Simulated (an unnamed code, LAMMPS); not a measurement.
# Gaps and forces of liquid Na2CO3 at 1140 K (192 atoms) up the ladder of functionals, part 4 of 4

What does exact exchange change in liquid Na2CO3 at 1140 K (192 atoms)?

unnamed code; Kohn-Sham DFT, PBE, PAW (set soft_2), plane waves.

The cell: 32 C, 96 O and 64 Na. The starting topology of bonds comes from the classical model. The Brillouin zone is sampled at Γ only, in a cell whose shortest periodic width is 14 Å.

So far. Step 9 (Functional PBEsol): Forces differ from the reference by 114 meV/Å r.m.s., 5.5 % of their size; the pressure by -1.7 GPa and the gap by +0.022 eV. Step 10 (Functional B3LYP): Forces differ from the reference by 314 meV/Å r.m.s., 15 % of their size; the pressure by -2.1 GPa and the gap by +1.9 eV. It took 2.4 min and 19 cycles; the reference's time can't be set against it, since the two runs asked for unlike analyses.

## Step 12: What the reference run shows

With the settings judged, the reference run is read for its physics.

Length of the force by element:

| element | coordination | atoms | mean length of the force (eV/Å) | spread | least | most |
| --- | --- | --- | --- | --- | --- | --- |
| C | all | 32 | 4.47 | 2.75 | 1.38 | 11.9 |
| Na | all | 64 | 0.661 | 0.278 | 0.156 | 1.46 |
| O | all | 96 | 2.96 | 2.81 | 0.306 | 15.3 |

Löwdin charges by element (they lack the spilled electrons, 0.045 e an atom on average):

| element | coordination | atoms | mean charge (e) | spread | least | most |
| --- | --- | --- | --- | --- | --- | --- |
| C | all | 32 | 0.639 | 0.023 | 0.589 | 0.697 |
| Na | all | 64 | 0.790 | 0.0174 | 0.764 | 0.840 |
| O | all | 96 | -0.651 | 0.0475 | -0.748 | -0.516 |

Density of states as counts of states in windows of 1 eV (from the Fermi level), total and the larger projections:

| from (eV) | to (eV) | total | O p | Na s | C p | O s |
| --- | --- | --- | --- | --- | --- | --- |
| -14 | -10 | 0.0 | 0.0 | 0.0 | 0.0 | 0.0 |
| -10 | -9 | 46.5 | 26.1 | 1.9 | 0.9 | 12.8 |
| -9 | -8 | 54.6 | 32.8 | 1.2 | 9.5 | 8.6 |
| -8 | -7 | 132.1 | 84.5 | 1.7 | 28.6 | 15.1 |
| -7 | -6 | 22.7 | 14.4 | 0.2 | 5.3 | 2.5 |
| -6 | -5 | 0.0 | 0.0 | 0.0 | 0.0 | 0.0 |
| -5 | -4 | 50.9 | 47.6 | 2.2 | 0.2 | 0.2 |
| -4 | -3 | 159.7 | 153.3 | 3.0 | 0.5 | 0.4 |
| -3 | -2 | 60.1 | 58.6 | 0.5 | 0.1 | 0.1 |
| -2 | -1 | 47.3 | 46.5 | 0.2 | 0.0 | 0.1 |
| -1 | 0 | 2.0 | 2.0 | 0.0 | 0.0 | 0.0 |
| 0 | 1 | 2.0 | 0.1 | 1.4 | 0.0 | 0.3 |
| 1 | 2 | 12.4 | 1.2 | 8.6 | 0.7 | 1.1 |
| 2 | 3 | 26.6 | 3.7 | 15.0 | 3.2 | 1.6 |
| 3 | 4 | 52.3 | 13.0 | 16.3 | 14.1 | 1.5 |
| 4 | 5 | 58.3 | 11.4 | 20.3 | 11.8 | 1.3 |

The curve was stored every 0.100 eV, coarse against its broadening of 0.08 eV, so these counts are rough.

Between -26 and -14 eV lie 571 more states.

The stored curve holds about 1147 of the 1280 electrons; the rest, give or take the few that broadening carries across the Fermi level, lie in deeper levels below its range.

The levels nearest the highest filled one (over half full), pooled over k-points and spins:

| level less the highest filled one (eV) | occupation |
| --- | --- |
| -0.533 | 2 |
| -0.514 | 2 |
| -0.486 | 2 |
| -0.321 | 2 |
| -0.318 | 2 |
| 0 | 2 |
| 1.60 | 0 |
| 2.12 | 0 |
| 2.37 | 0 |
| 2.37 | 0 |
| 2.45 | 0 |
| 2.62 | 0 |

Electrostatic potential energy in the ac plane at fractional y = 0.116, with atoms of O and C and Na within 0.2 Å of it. With pseudopotentials it is smooth inside the atoms' cores, unlike the true potential.

Ten even steps from '0' (-42 eV) to '9' (8 eV), each cell a mean:
```
9999756888999999999887788999853689999999
9999975114799999998720058999840026689999
9999986214899999998731168999851120028999
5578999889999999999888889999998874258987
0048999999999888999999999999999999999983
4478999999986114899999999999999999999987
9997579999986103899999999999999999999999
9996357889998778999999999999999999878999
9999862257999999999999999998324887202799
9999874456999999999996589997202656535899
9999999999999998888898899999878878999999
9999999999999998888899999999998888999999
9999999999999999999999988889987668998789
9999999999999635899999988889987568982016
9999999999986101699999999999998889995238
9988888999720036999999999985479999999999
9875578999720168999999999840039999999999
9887678999987789999999887665689999999999
9988888999999999999999998789999999999999
9999998888899999999999999899999999999999
9999998743588999999999998889999999999999
9999998600168999952269988889999999999999
9999999865689999940159998899999999999999
9999999999999999997899999999987899998899
```
Columns run along a (14.2 Å; values clipped at the 3rd and 97th percentile), rows up along c (14.2 Å). Atoms in or near the plane, at fractional coordinates: O at (0.93, 0.42), O at (0.73, 0.61), O at (0.88, 0.63), O at (0.47, 0.07), O at (0.70, 0.31), C at (0.31, 0.32), O at (0.36, 0.39), C at (0.77, 0.91), O at (0.85, 0.88), Na at (0.35, 0.74), Na at (0.54, 0.91), Na at (0.02, 0.80), Na at (0.23, 0.10).

Valence density in the ac plane at fractional y = 0.116, with atoms of O and C and Na within 0.2 Å of it. It is the smooth field of the valence electrons, not physical close to the nuclei.

Values in units of 1e0 e/Å³, 13 rows by 16 columns, each cell a mean:
```
0.0 0.5 1.4 0.9 0.4 0.0 0.0 0.1 3.7 0.7 0.1 0.8 1.6 0.6 0.2 0.0
0.2 0.1 0.4 1.0 0.4 0.0 0.0 0.1 4.7 0.9 0.1 0.5 1.2 4.1 1.6 0.1
7.4 0.3 0.1 0.1 0.1 1.1 0.2 0.0 0.0 0.0 0.0 0.1 0.1 0.4 0.2 0.9
0.3 1.4 0.7 0.1 0.2 6.7 1.4 0.0 0.0 0.0 0.0 0.0 0.0 0.1 0.1 0.1
0.1 0.7 1.1 1.1 0.2 0.1 0.1 0.1 0.3 0.2 0.2 2.4 1.1 1.4 3.2 0.2
0.0 0.1 0.4 0.8 0.2 0.0 0.1 0.2 0.9 0.5 0.2 2.0 1.1 0.6 0.8 0.1
0.0 0.0 0.0 0.0 0.0 0.1 0.1 0.1 0.1 0.1 0.0 0.1 0.4 0.1 0.3 0.3
0.1 0.0 0.0 0.0 0.2 2.9 1.8 0.1 0.0 0.1 0.1 0.1 0.6 0.3 2.5 3.2
0.1 0.4 0.1 0.1 1.0 2.1 0.7 0.1 0.2 0.2 1.2 2.8 0.2 0.0 0.2 0.3
0.0 0.6 0.1 0.1 0.5 0.3 0.0 0.1 0.5 0.4 1.1 1.6 0.1 0.0 0.0 0.0
0.0 0.0 0.0 0.1 0.1 0.0 0.0 0.1 0.1 0.1 0.2 0.1 0.0 0.0 0.0 0.0
0.0 0.0 0.1 6.8 2.1 0.0 0.3 2.6 0.6 0.1 0.2 0.0 0.0 0.0 0.0 0.0
0.0 0.1 0.3 0.5 0.2 0.0 0.3 2.5 0.6 0.0 0.0 0.4 0.5 0.0 0.0 0.0
```
Columns run along a (14.2 Å), rows up along c (14.2 Å). Atoms in or near the plane, at fractional coordinates: O at (0.93, 0.42), O at (0.73, 0.61), O at (0.88, 0.63), O at (0.47, 0.07), O at (0.70, 0.31), C at (0.31, 0.32), O at (0.36, 0.39), C at (0.77, 0.91), O at (0.85, 0.88), Na at (0.35, 0.74), Na at (0.54, 0.91), Na at (0.02, 0.80), Na at (0.23, 0.10).

Mean Löwdin charges: C +0.64, Na +0.79, O -0.65 e (they miss 0.67 % of the electrons, so they add up to more than the cell's charge). The largest share in the top eV of filled states is O p (99 % of the projected weight), and in the lowest eV of empty states Na s (75 % of the projected weight).

## Step 13: Distances and neighbours

These statistics describe the geometry on which the runs were made.

Density 1.97 g/cm³, 14.89 Å³ an atom.

Pair distribution functions g(r), in bins of 0.2 Å:

| r (Å) | total | O-O | O-Na | O-C | Na-Na | Na-C | C-C |
| --- | --- | --- | --- | --- | --- | --- | --- |
| 1.10 | 0.24 | 0.00 | 0.00 | 1.42 | 0.00 | 0.00 | 0.00 |
| 1.30 | 3.39 | 0.00 | 0.00 | 20.35 | 0.00 | 0.00 | 0.00 |
| 1.50 | 0.00 | 0.00 | 0.00 | 0.00 | 0.00 | 0.00 | 0.00 |
| 1.70 | 0.00 | 0.00 | 0.00 | 0.00 | 0.00 | 0.00 | 0.00 |
| 1.90 | 0.02 | 0.06 | 0.00 | 0.00 | 0.00 | 0.00 | 0.00 |
| 2.10 | 0.62 | 1.68 | 0.60 | 0.00 | 0.00 | 0.00 | 0.00 |
| 2.30 | 1.78 | 3.05 | 3.01 | 0.00 | 0.00 | 0.10 | 0.00 |
| 2.50 | 1.09 | 0.04 | 2.83 | 0.00 | 0.00 | 1.22 | 0.00 |
| 2.70 | 0.98 | 0.03 | 1.97 | 0.00 | 0.30 | 2.49 | 0.00 |
| 2.90 | 0.88 | 0.44 | 1.19 | 0.13 | 0.60 | 2.58 | 0.00 |
| 3.10 | 0.90 | 0.54 | 0.97 | 0.15 | 1.22 | 2.53 | 0.00 |
| 3.30 | 0.94 | 0.99 | 0.77 | 0.27 | 1.43 | 2.08 | 0.00 |
| 3.50 | 0.90 | 1.02 | 0.59 | 0.61 | 1.54 | 1.55 | 0.00 |
| 3.70 | 1.01 | 1.31 | 0.72 | 0.77 | 1.45 | 1.25 | 0.33 |
| 3.90 | 0.90 | 0.82 | 0.84 | 1.06 | 1.10 | 0.84 | 0.72 |
| 4.10 | 1.06 | 1.04 | 1.00 | 1.48 | 1.36 | 0.29 | 1.46 |
| 4.30 | 1.06 | 0.95 | 1.01 | 1.68 | 1.15 | 0.42 | 1.06 |
| 4.50 | 1.06 | 1.27 | 0.95 | 1.42 | 1.16 | 0.28 | 1.10 |
| 4.70 | 1.04 | 1.11 | 0.90 | 1.35 | 0.98 | 0.63 | 2.18 |
| 4.90 | 0.94 | 1.08 | 0.81 | 1.08 | 0.88 | 0.48 | 2.42 |
| 5.10 | 1.01 | 1.08 | 0.90 | 1.24 | 1.02 | 0.58 | 1.71 |
| 5.30 | 1.11 | 1.17 | 0.99 | 1.32 | 0.95 | 0.95 | 2.16 |
| 5.50 | 0.98 | 1.09 | 0.96 | 1.04 | 0.85 | 0.88 | 0.95 |
| 5.70 | 1.04 | 1.10 | 1.07 | 1.14 | 0.67 | 1.15 | 0.82 |
| 5.90 | 1.02 | 0.89 | 1.10 | 0.99 | 1.06 | 1.18 | 0.83 |
| 6.10 | 0.97 | 0.96 | 0.89 | 0.87 | 1.01 | 1.36 | 0.95 |
| 6.30 | 1.03 | 0.99 | 1.12 | 0.87 | 0.91 | 1.22 | 0.84 |
| 6.50 | 1.04 | 0.98 | 1.13 | 0.79 | 1.18 | 1.31 | 0.48 |

Bonds by pair of elements; cutoffs follow the first minimum of g(r), held within bounds set by covalent radii, and pairs that aren't listed don't count as bonded:

| pair A-B | cutoff (Å) | bonds | mean length (Å) | spread (Å) | shortest (Å) | B about A | A about B |
| --- | --- | --- | --- | --- | --- | --- | --- |
| O-Na | 3.09 | 354 | 2.58 | 0.252 | 2.06 | 3.69 | 5.53 |
| O-C | 1.73 | 96 | 1.28 | 0.053 | 1.14 | 1 | 3 |

The cutoff for O-Na falls short of the minimum of g(r), so counts run low and odd coordinations can be artefacts.

How many atoms have how many bonded neighbours:

| element | mean | 3 | 4 | 5 | 6 | 7 | 8 |
| --- | --- | --- | --- | --- | --- | --- | --- |
| C | 3 | 32 | 0 | 0 | 0 | 0 | 0 |
| Na | 5.53 | 0 | 8 | 25 | 21 | 9 | 1 |
| O | 4.69 | 6 | 34 | 40 | 16 | 0 | 0 |

First main peaks of g(r), for some of the pairs, lie near 2.2 Å (O-O), 2.4 Å (O-Na), 1.3 Å (O-C) and 2.8 Å (Na-C).

Local excerpt of 13 atoms (numbers count through the whole input) about O39, which bears the longest force; x, y, z are measured from there.

| atom | x | y | z | distance (Å) | bonds | Löwdin charge (e) | Fx | Fy | Fz (eV/Å) |
| --- | --- | --- | --- | --- | --- | --- | --- | --- | --- |
| O39 | 0.00 | 0.00 | 0.00 | 0.00 | 5 | -0.57 | 5.11 | 10.16 | 10.21 |
| C37 | -0.58 | -0.53 | -0.83 | 1.14 | 3 | 0.70 | -7.28 | -6.78 | -2.97 |
| O38 | 0.09 | -1.43 | -1.33 | 1.95 | 5 | -0.65 | 3.38 | -5.61 | -6.05 |
| O40 | -1.91 | -0.75 | -0.81 | 2.21 | 4 | -0.73 | -0.74 | 1.94 | -0.66 |
| Na144 | 1.38 | -1.55 | 1.24 | 2.42 | 5 | 0.83 | -0.02 | 0.19 | 0.30 |
| Na155 | 2.16 | -0.14 | -1.38 | 2.56 | 6 | 0.78 | -0.17 | 0.02 | -0.71 |
| Na174 | 0.86 | 1.84 | 1.73 | 2.66 | 6 | 0.77 | -0.11 | 0.07 | -0.28 |
| Na170 | -2.43 | 0.74 | 0.86 | 2.68 | 6 | 0.80 | 0.05 | -1.45 | -0.19 |
| O42 | -0.13 | -0.10 | 3.07 | 3.07 | 5 | -0.58 | -7.01 | -1.47 | -3.11 |
| O48 | -0.98 | 2.87 | -0.60 | 3.10 | 4 | -0.65 | 0.05 | -0.51 | 0.98 |
| O46 | -1.67 | 2.65 | 1.51 | 3.48 | 6 | -0.62 | 3.65 | -3.82 | 10.79 |
| C45 | -1.86 | 2.92 | 0.39 | 3.48 | 3 | 0.63 | 0.51 | 4.88 | -9.70 |
| C33 | 3.51 | 0.95 | 0.44 | 3.67 | 3 | 0.61 | 1.29 | 4.07 | 6.34 |

The column of bonds counts only the pairs O-Na within 3.09 Å, O-C within 1.73 Å; other neighbours, such as metal atoms beside each other in a compound, aren't counted, and periodic images can show an atom twice.

## Step 14: What came out

* free energy per atom: -821.2908 eV/atom
* pressure: 3.128 GPa
* r.m.s. force component: 2.089 eV/Å
* gap (highest filled to lowest empty level): 1.595 eV
* wall time of the 8 DFT runs: 8.4 min

**Reading.** In order of size, the gap is 1.45 eV (LDA), 1.60 eV (PBE), 1.62 eV (PBEsol), 2.11 eV (r2SCAN), 3.19 eV (HSE06), 3.49 eV (B3LYP) and 3.96 eV (PBE0). Among the changes of functional, dispersion, potentials or spin set against this reference that can be judged, functional PBE0 moves the forces most, by 420 meV/Å r.m.s. (20 %). Left aside here: functional HSE06, support functions (422 meV/Å). The gap changes by +1.60 eV with HSE06.

The highest filled and lowest empty levels differ by 1.60 eV (at Γ alone); a semilocal functional tends to put such gaps too low. In a disordered cell it changes from sample to sample and from frame to frame.

What to keep in mind: The force components of 2.1 eV/Å r.m.s. come partly from thermal motion and partly from the difference between the classical potential and DFT. The pressure of 3.1 GPa is that of one thermal frame, in which the classical model's bond lengths enter as well as the volume, without the kinetic term.

Measured cost of this study's runs, whether or not they are used above (Na2CO3, 192 atoms), on shared hosts:

| program | run | level | k-mesh | cutoff | hardware | wall time |
| --- | --- | --- | --- | --- | --- | --- |
| unnamed code | SCF and DOS | PBE | 1×1×1 | 420 eV | 1 × NVIDIA H100 80GB HBM3 with 5 threads of AMD EPYC 7R13 (Zen 3) | 4.4 s |
| unnamed code | SCF and DOS | HSE06 | 1×1×1 | 420 eV | 1 × NVIDIA H100 80GB HBM3 with 5 threads of AMD EPYC 7R13 (Zen 3) | 2.4 min |
| unnamed code | SCF and DOS | r2SCAN | 1×1×1 | 500 eV | 1 × NVIDIA H100 80GB HBM3 with 5 threads of AMD EPYC 7R13 (Zen 3) | 5.8 s |
| unnamed code | SCF and DOS | LDA | 1×1×1 | 420 eV | 1 × NVIDIA H100 80GB HBM3 with 5 threads of AMD EPYC 7R13 (Zen 3) | 3.6 s |
| unnamed code | SCF and DOS | HSE06, medium-accuracy support functions | 1×1×1 | 464 eV | 1 × NVIDIA H100 80GB HBM3 with 5 threads of AMD EPYC 7R13 (Zen 3) | 49 s |
| unnamed code | SCF and DOS | PBE0 | 1×1×1 | 420 eV | 1 × NVIDIA H100 80GB HBM3 with 5 threads of AMD EPYC 7R13 (Zen 3) | 2.4 min |
| unnamed code | SCF and DOS | PBEsol | 1×1×1 | 420 eV | 1 × NVIDIA H100 80GB HBM3 with 5 threads of AMD EPYC 7R13 (Zen 3) | 4 s |
| unnamed code | SCF and DOS | B3LYP | 1×1×1 | 420 eV | 1 × NVIDIA H100 80GB HBM3 with 5 threads of AMD EPYC 7R13 (Zen 3) | 2.4 min |

[Logs are printed without paths, hosts, clocks, repeated set-up lines and the standing remarks that a program may print on its own settings, such as how far it seeks lower states.]

[Hosts, paths, dates, database ids (printed as entryN), source tags and the programs' standing remarks are cut or masked in the printed files.]
